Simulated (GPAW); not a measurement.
## STM contrast on 1T-TaSe2 monolayer

Wanted: filled- and empty-state images of 1T-TaSe2 monolayer, with its work function.

Method: GPAW, PAW setups; layer in a repeated cell with vacuum, relaxation of atoms and in-plane cell, in the first sound run; inputs show where later runs differ, in GPAW 26.7.0.

### Step 1. Starting point

The cell holds 3 atoms: 2 Se and 1 Ta. Cell: a = 3.470 Å, b = 3.470 Å, c = 19.768 Å, α = 90.0°, β = 90.0°, γ = 120.0°. Vacuum lies along c.

### Step 2. Relaxation

The atoms are relaxed first, since the surface dipole, and with it the work function, follows the positions of the outer layers.

run.py

```python
import json
import numpy as np
from ase import Atoms
from ase.filters import FrechetCellFilter
from ase.optimize import BFGS
from gpaw import GPAW, PW

slab = Atoms(
    ['Se', 'Ta', 'Se'],
    positions=[
        [1.73500, 1.00170, 8.00000],
        [0.00000, 0.00000, 9.88384],
        [-0.00000, 2.00341, 11.76769]],
    cell=[[3.47, 0.0, 0.0], [-1.735, 3.00511, 0.0], [0.0, 0.0, 19.7677]],
    pbc=[True, True, True])

slab.calc = GPAW(mode=PW(600), xc='PBE', kpts={'size': (9, 9, 1), 'gamma': True},
                 occupations={'name': 'fermi-dirac', 'width': 0.05}, nbands='160%',
                 convergence={'density': 1e-05}, maxiter=200,
                 symmetry={'tolerance': 1e-3}, txt='slab.txt')
result = {}
# The in-plane cell is free; stress needs a cell that repeats along all three vectors
path = []
opt = BFGS(FrechetCellFilter(slab, mask=[1, 1, 0, 0, 0, 1]), maxstep=0.2)
opt.attach(lambda: path.append((slab.get_potential_energy(), slab.positions.tolist(), slab.get_forces().tolist())))
result['relaxed'] = bool(opt.run(fmax=0.02, steps=45))
result['path'] = path
result['cell'] = slab.cell.tolist()
print('in-plane lattice', slab.cell.cellpar().round(4)[[0, 1, 5]])
energy = slab.get_potential_energy()
fermi = slab.calc.get_fermi_level()
v = slab.calc.get_electrostatic_potential().mean((0, 1)) - fermi
n = slab.calc.get_pseudo_density().mean((0, 1))
L = slab.cell[2, 2]
z = np.arange(len(v)) * L / len(v)
low, high = slab.positions[:, 2].min(), slab.positions[:, 2].max()
below, above = np.interp([low - 5.8, high + 5.8], z, v)
slopes = [np.interp(x, z, np.gradient(v, z)) for x in (low - 5.8, high + 5.8)]
eps = np.array([[slab.calc.get_eigenvalues(k, s) for k in range(len(slab.calc.get_ibz_k_points()))]
                for s in range(slab.calc.get_number_of_spins())]) - fermi
top, bottom = eps[eps < 0].max(), eps[eps > 0].min()
dipole = slab.get_dipole_moment()[2]
print(f'energy {energy:.4f} eV, Fermi level {fermi:.4f} eV, dipole {dipole:.5f} e A')
print(f'potential 5.8 A off the faces, from the Fermi level: lower {below:.4f} eV, upper {above:.4f} eV')
print(f'slope of the potential there: lower {slopes[0]:.5f}, upper {slopes[1]:.5f} eV/A')
print(f'nearest levels on the mesh: {top:.4f} and {bottom:.4f} eV')
print('magnetic moment', round(slab.get_magnetic_moment(), 3))
result.update(energy=energy, fermi=fermi, dipole=dipole, below=below, above=above, slopes=slopes, edges=[top, bottom],
              z=z.tolist(), v=v.tolist(), n=n.tolist(), positions=slab.positions.tolist(),
              forces=slab.get_forces(apply_constraint=False).tolist(), moments=slab.get_magnetic_moments().tolist())
json.dump(result, open('result.json', 'w'))
```

On the command line:

```console
OMP_NUM_THREADS=1 OPENBLAS_NUM_THREADS=1 python run.py
```

What it wrote:

```text
Step          Energy          fmax
BFGS:    0      -18.699870        2.269803
BFGS:    1      -18.860457        1.943450
BFGS:    2      -19.140507        0.972672
BFGS:    3      -19.181505        0.367852
BFGS:    4      -19.189037        0.380961
BFGS:    5      -19.222974        0.261053
BFGS:    6      -19.229809        0.099740
BFGS:    7      -19.230793        0.017376
in-plane lattice [  3.504   3.504 120.   ]
energy -19.2212 eV, Fermi level -0.7719 eV, dipole -0.00001 e A
potential 5.8 A off the faces, from the Fermi level: lower 4.7311 eV, upper 4.7317 eV
slope of the potential there: lower -0.00014, upper -0.00011 eV/A
nearest levels on the mesh: -0.0913 and 0.0260 eV
magnetic moment 0.0
```

Wall time 2.3 min (1 thread of Intel Xeon Platinum 8488C (Sapphire Rapids), shared host); peak memory 0.31 GiB.

Numbers from this step:

```
dipole along the normal                    : -1.43e-5 e·Å
levels nearest the Fermi level on the mesh : -0.09129, 0.02603 eV from the Fermi level
```

Table of electrostatic potential energy of an electron (without an applied field's), less the Fermi level, planar mean by z:

```
z (Å)  electrostatic potential energy of an electron (without an applied field's), less the Fermi level, planar mean (eV)
    0                                                                                                                4.73
    1                                                                                                                4.73
    2                                                                                                                4.73
    3                                                                                                                4.73
    4                                                                                                                4.73
    5                                                                                                                4.73
    6                                                                                                                4.67
    7                                                                                                                3.56
    8                                                                                                               -13.5
    9                                                                                                               -5.56
   10                                                                                                               -18.5
   11                                                                                                               -7.23
   12                                                                                                               -6.16
   13                                                                                                                4.16
   14                                                                                                                4.70
   15                                                                                                                4.73
   16                                                                                                                4.73
   17                                                                                                                4.73
   18                                                                                                                4.73
   19                                                                                                                4.73
```

Table of pseudo valence density, planar mean by z:

z (Å), pseudo valence density, planar mean (e/Å³) and a bar:
```
      4.5       0.00 
      5.0       0.00 
      5.5       0.00 
      6.0       0.00 
      6.5       0.01 
      7.0       0.06 ##
      7.5       0.22 #######
      8.0       0.30 #########
      8.5       0.37 ###########
      9.0       0.40 ############
      9.5       0.70 ####################
     10.0       1.02 ##############################
     10.5       0.47 ##############
     11.0       0.42 ############
     11.5       0.22 #######
     12.0       0.34 ##########
     12.5       0.13 ####
     13.0       0.03 #
     13.5       0.01 
     14.0       0.00 
     14.5       0.00 
     15.0       0.00
```

The relaxation lowered the energy of the cell by 0.532 eV (energies extrapolated to zero smearing; the optimiser's log prints free energies). The largest force left on a free atom is 0.017 eV/Å.

### Step 3. Plane waves, PBE

The work function is the vacuum plateau of the electrostatic potential less the Fermi level; a dipole layer lets the two faces have plateaus of their own.

This step: GPAW, PAW setups; slab in vacuum (GPAW 26.7.0).

The cell differs from the one that the last finished run ended in (c 19.768 → 19.305 Å).

run.py

```python
import json
import numpy as np
from ase import Atoms
from ase.dft.stm import STM
from gpaw import GPAW, PW

slab = Atoms(
    ['Se', 'Ta', 'Se'],
    positions=[
        [1.75202, 1.01153, 8.00000],
        [-0.00000, -0.00000, 9.65242],
        [-0.00000, 2.02306, 11.30485]],
    cell=[[3.50404, -0.0, 0.0], [-1.75202, 3.03459, 0.0], [0.0, 0.0, 19.3049]],
    pbc=[True, True, False])

slab.calc = GPAW(mode=PW(400), xc='PBE', kpts={'size': (9, 9, 1), 'gamma': True},
                 occupations={'name': 'fermi-dirac', 'width': 0.05}, nbands='160%',
                 convergence={'density': 1e-05}, maxiter=200,
                 poissonsolver={'dipolelayer': 'xy'},
                 symmetry={'tolerance': 1e-3}, txt='slab.txt')
result = {}
energy = slab.get_potential_energy()
fermi = slab.calc.get_fermi_level()
v = slab.calc.get_electrostatic_potential().mean((0, 1)) - fermi
n = slab.calc.get_pseudo_density().mean((0, 1))
L = slab.cell[2, 2]
z = np.arange(len(v)) * L / len(v)
low, high = slab.positions[:, 2].min(), slab.positions[:, 2].max()
below, above = np.interp([low - 5.8, high + 5.8], z, v)
slopes = [np.interp(x, z, np.gradient(v, z)) for x in (low - 5.8, high + 5.8)]
eps = np.array([[slab.calc.get_eigenvalues(k, s) for k in range(len(slab.calc.get_ibz_k_points()))]
                for s in range(slab.calc.get_number_of_spins())]) - fermi
top, bottom = eps[eps < 0].max(), eps[eps > 0].min()
dipole = slab.get_dipole_moment()[2]
print(f'energy {energy:.4f} eV, Fermi level {fermi:.4f} eV, dipole {dipole:.5f} e A')
print(f'potential 5.8 A off the faces, from the Fermi level: lower {below:.4f} eV, upper {above:.4f} eV')
print(f'slope of the potential there: lower {slopes[0]:.5f}, upper {slopes[1]:.5f} eV/A')
print(f'nearest levels on the mesh: {top:.4f} and {bottom:.4f} eV')
print('magnetic moment', round(slab.get_magnetic_moment(), 3))
result.update(energy=energy, fermi=fermi, dipole=dipole, below=below, above=above, slopes=slopes, edges=[top, bottom],
              z=z.tolist(), v=v.tolist(), n=n.tolist(), positions=slab.positions.tolist(),
              forces=slab.get_forces(apply_constraint=False).tolist(), moments=slab.get_magnetic_moments().tolist())

# Images need the states of the whole zone, up to time reversal
slab.calc = slab.calc.fixed_density(symmetry={'point_group': False}, txt='states.txt', nbands='280%',
                                    convergence={'bands': 'CBM+2.3'})
stm = STM(slab)
result['stm'] = []
for bias in [-1.5, 2.0]:
    height = high + 4.0
    current = stm.get_averaged_current(bias, height)
    x, y, h = stm.scan(bias, current)
    i, f = divmod(height / L * stm.ldos.shape[2], 1)
    I = abs((1 - f) * stm.ldos[:, :, int(i)] + f * stm.ldos[:, :, int(i) + 1])
    print(f'bias {bias} V: mean current at 4.0 A {current:.4e}, corrugation {np.ptp(h):.4f} A')
    result['stm'].append(dict(bias=bias, current=current, h=(h - high).tolist(), I=I.tolist()))
json.dump(result, open('result.json', 'w'))
```

What it wrote:

```text
energy -19.1936 eV, Fermi level -0.6779 eV, dipole -0.00046 e A
potential 5.8 A off the faces, from the Fermi level: lower 4.7276 eV, upper 4.7376 eV
slope of the potential there: lower -0.00001, upper 0.00001 eV/A
nearest levels on the mesh: -0.0916 and 0.0261 eV
magnetic moment 0.0
bias -1.5 V: mean current at 4.0 A 1.5233e-06, corrugation 0.3502 A
bias 2.0 V: mean current at 4.0 A 2.4146e-05, corrugation 0.1006 A
```

The job ended after 65 s (1 thread; peak memory 0.34 GiB).

This step gave:

* dipole along the normal: -4.56e-4 e·Å
* levels nearest the Fermi level on the mesh: -0.09163, 0.02605 eV from the Fermi level
* upper work function: 4.738 eV
* lower work function: 4.728 eV
* corrugation -1.5: 0.3502 Å
* corrugation 2: 0.1006 Å

The electrostatic potential energy of an electron (without an applied field's), less the Fermi level, planar mean by z:

z (Å), electrostatic potential energy of an electron (without an applied field's), less the Fermi level, planar mean (eV) and a bar from the least value:
```
      0.0        4.7 ##############################
      0.5        4.7 ##############################
      1.0        4.7 ##############################
      1.5        4.7 ##############################
      2.0        4.7 ##############################
      2.5        4.7 ##############################
      3.0        4.7 ##############################
      3.5        4.7 ##############################
      4.0        4.7 ##############################
      4.5        4.7 ##############################
      5.0        4.7 ##############################
      5.5        4.7 ##############################
      6.0        4.6 ##############################
      6.5        4.2 #############################
      7.0        2.4 ###########################
      7.5       -5.2 #################
      8.0      -17.8 
      8.5       -7.9 #############
      9.0       -7.6 ##############
      9.5      -18.0 
     10.0      -14.2 #####
     10.5       -5.7 ################
     11.0      -12.4 #######
     11.5      -14.6 #####
     12.0       -1.1 ######################
     12.5        3.4 ############################
     13.0        4.5 ##############################
     13.5        4.7 ##############################
     14.0        4.7 ##############################
     14.5        4.7 ##############################
     15.0        4.7 ##############################
     15.5        4.7 ##############################
     16.0        4.7 ##############################
     16.5        4.7 ##############################
     17.0        4.7 ##############################
     17.5        4.7 ##############################
     18.0        4.7 ##############################
     18.5        4.7 ##############################
     19.0        4.7 ##############################
```

The pseudo valence density, planar mean by z:

z (Å), pseudo valence density, planar mean (e/Å³) and a bar from the least value:
```
     0.00       0.00 
     0.64       0.00 
     1.29       0.00 
     1.93       0.00 
     2.57       0.00 
     3.22       0.00 
     3.86       0.00 
     4.50       0.00 
     5.36       0.00 
     6.01       0.01 
     6.65       0.04 #
     7.29       0.23 ########
     7.94       0.21 #######
     8.58       0.42 #############
     9.22       0.63 ####################
     9.87       0.93 ##############################
    10.51       0.40 #############
    11.15       0.28 #########
    11.80       0.33 ###########
    12.44       0.08 ###
    13.08       0.01 
    13.73       0.00 
    14.59       0.00 
    15.23       0.00 
    15.87       0.00 
    16.52       0.00 
    17.16       0.00 
    17.80       0.00 
    18.45       0.00 
    19.09       0.00
```

Tip height over the top atom over a1 and a2. Sample bias -1.5 V, constant current at the mean current 4.0 Å over the top atom.

Ten even steps from '0' (3.78 Å) to '9' (4.13 Å):
```
012356778877653210
123567888887653210
235678899887653211
356789999987653323
567899999987654334
678899999887654445
778999999877654456
788999998876555556
788899888776555567
778888877766555667
777777776666556666
666666665555555556
555555555555555555
333334445556555444
222233445566554433
111123455666554321
000134566776654310
001235677777653210
```
Columns: a1 from 0 to 0.944; rows upwards: a2 from 0 to 0.944.

Local density of states summed over the bias window over a1 and a2. Sample bias -1.5 V, constant height 4.0 Å over the top atom.

Ten even steps from '0' (0.93 × 1e-6 arbitrary) to '9' (2.22 × 1e-6 arbitrary):
```
001234566665432100
012345677765432100
123467888876432100
234678999876432111
345789999875432222
456899999865433233
567899998765433334
567899987655433345
667888876654433445
566777665544444445
555665555444444445
444444444444444444
333333333344443333
222222333344433332
111112233444433221
000012334444433210
000012345555432100
000123455655432100
```
Columns: a1 from 0 to 0.944; rows upwards: a2 from 0 to 0.944.

Tip height over the top atom over a1 and a2. Sample bias 2 V, constant current at the mean current 4.0 Å over the top atom.

Values in Å, 12 rows by 16 columns, each cell a mean:
```
3.960 3.967 3.978 3.991 4.004 4.014 4.021 4.025 4.025 4.019 4.011 4.000 3.986 3.974 3.964 3.958
3.970 3.980 3.994 4.009 4.023 4.032 4.037 4.039 4.035 4.028 4.016 4.001 3.986 3.975 3.966 3.963
3.985 4.000 4.016 4.030 4.041 4.048 4.051 4.049 4.041 4.031 4.016 4.000 3.986 3.975 3.971 3.974
3.997 4.012 4.028 4.040 4.050 4.054 4.054 4.049 4.038 4.025 4.009 3.995 3.984 3.978 3.978 3.984
4.008 4.022 4.035 4.045 4.051 4.052 4.048 4.040 4.027 4.012 3.999 3.990 3.985 3.985 3.988 3.995
4.012 4.024 4.034 4.041 4.044 4.042 4.036 4.027 4.013 4.001 3.992 3.986 3.984 3.985 3.990 3.998
4.009 4.018 4.025 4.029 4.029 4.023 4.015 4.006 3.996 3.988 3.982 3.980 3.980 3.984 3.990 3.999
4.001 4.008 4.011 4.012 4.010 4.005 3.999 3.994 3.987 3.982 3.979 3.979 3.980 3.984 3.990 3.995
3.987 3.989 3.989 3.989 3.988 3.986 3.986 3.986 3.983 3.980 3.979 3.980 3.982 3.985 3.985 3.985
3.975 3.974 3.975 3.975 3.976 3.978 3.983 3.985 3.985 3.984 3.984 3.985 3.985 3.981 3.977 3.975
3.961 3.961 3.963 3.967 3.973 3.981 3.988 3.993 3.995 3.995 3.993 3.990 3.983 3.976 3.969 3.964
3.956 3.958 3.964 3.973 3.983 3.992 4.000 4.005 4.007 4.005 4.001 3.993 3.984 3.975 3.966 3.958
```
Columns: a1 from 0 to 0.944; rows upwards: a2 from 0 to 0.944.

Local density of states summed over the bias window over a1 and a2. Sample bias 2 V, constant height 4.0 Å over the top atom.

Ten even steps from '_' (2.23 × 1e-5 arbitrary) to '@' (2.71 × 1e-5 arbitrary):
```
____..::--==++++****++++==--::..____
__....--==++**######**++==--....____
..::--==**####%%%%####**==--::..____
::--==**##%%@@@@@@%%##**==--::..__..
::==++##%%@@@@@@@@%%##++==::........
--++**##@@@@@@@@@@##**++--::......::
==++##%%@@@@@@@@%%##++==--::::::::--
==**##%%@@@@@@%%##**==--::::::::::--
==**####%%%%####**==----::::::::----
==++**######**++==----::::..::::----
==++++****++++==----::::....::::----
--==========----::::::......::::::--
::--------::::::::::........::::::::
::::..::::....::::::::::::::::::....
..............::::::::::::::::......
__________....::::------::::....____
________....::------------::....____
______..::::--==========--::::..____
```
Columns: a1 from 0 to 0.944; rows upwards: a2 from 0 to 0.944.

The potential is flat to 1.4e-5 eV/Å where it is read, so the vacuum is wide enough.

### Step 4. A changed run

One more run, with changed settings.

Edit run.py of step 3 so:

```diff
@@ -3,3 +3,2 @@
 from ase import Atoms
-from ase.dft.stm import STM
 from gpaw import GPAW, PW
@@ -15,5 +14,5 @@
 
-slab.calc = GPAW(mode=PW(400), xc='PBE', kpts={'size': (9, 9, 1), 'gamma': True},
+slab.calc = GPAW(mode=PW(400), xc='PBE', kpts={'size': (1, 1, 1), 'gamma': True},
                  occupations={'name': 'fermi-dirac', 'width': 0.05}, nbands='160%',
-                 convergence={'density': 1e-05}, maxiter=200,
+                 convergence={'density': 1e-05}, maxiter=75,
                  poissonsolver={'dipolelayer': 'xy'},
@@ -42,16 +41,2 @@
               forces=slab.get_forces(apply_constraint=False).tolist(), moments=slab.get_magnetic_moments().tolist())
-
-# Images need the states of the whole zone, up to time reversal
-slab.calc = slab.calc.fixed_density(symmetry={'point_group': False}, txt='states.txt', nbands='280%',
-                                    convergence={'bands': 'CBM+2.3'})
-stm = STM(slab)
-result['stm'] = []
-for bias in [-1.5, 2.0]:
-    height = high + 4.0
-    current = stm.get_averaged_current(bias, height)
-    x, y, h = stm.scan(bias, current)
-    i, f = divmod(height / L * stm.ldos.shape[2], 1)
-    I = abs((1 - f) * stm.ldos[:, :, int(i)] + f * stm.ldos[:, :, int(i) + 1])
-    print(f'bias {bias} V: mean current at 4.0 A {current:.4e}, corrugation {np.ptp(h):.4f} A')
-    result['stm'].append(dict(bias=bias, current=current, h=(h - high).tolist(), I=I.tolist()))
 json.dump(result, open('result.json', 'w'))
```

What it wrote:

```text
energy -7.8029 eV, Fermi level -1.2907 eV, dipole -0.00045 e A
potential 5.8 A off the faces, from the Fermi level: lower 5.8138 eV, upper 5.8237 eV
slope of the potential there: lower -0.00004, upper 0.00004 eV/A
nearest levels on the mesh: -0.0108 and 0.1864 eV
magnetic moment 0.0
```

The job ended after 5 s (1 thread; peak memory 0.16 GiB).

The run finished. A setting was moved off its sound value on purpose, so it serves as a test and not as the result.

The fault put into the input: one k-point (kpts = [1, 1]).

Side by side:

```
                quantity  this run  sound run  difference
upper work function (eV)    5.8237     4.7376        1.09
lower work function (eV)    5.8138     4.7276        1.09
```

One result that differs is the lower work function, 5.81 eV against 4.73 eV.

### Step 5. Summary of results

```yaml
work_function_upper_and_lower_face: 4.738 and 4.728 eV
dipole_along_the_normal: -4.6e-4 e Å
corrugation_at_minus_1p5_v: 0.350 Å
corrugation_at_2_v: 0.101 Å
```

In words: The corrugation at constant current is largest at -1.5 V, where the tip height varies by 0.35 Å over the cell. Negative sample bias images filled states, positive bias empty ones. The images are of Tersoff-Hamann type: an s-wave tip, no tip-sample forces, heights closer than in a microscope. The small printed dipole stands for a step of 7.8 meV from the lower to the upper face, and the probes find 9.9 meV; values this small are near the numerical noise of both. The cell holds an odd number of electrons, so without spin polarisation it must come out metallic and without a moment, whatever its true state. The layer's cell and atoms come from the relaxation; spin-orbit coupling and temperature are left out.

[Logs are printed without paths, hosts, clocks, repeated set-up lines and the standing remarks that a program may print on its own settings, such as how far it seeks lower states.]

[Hosts, paths, dates, database ids (printed as entryN), source tags and the programs' standing remarks are cut or masked in the printed files.]
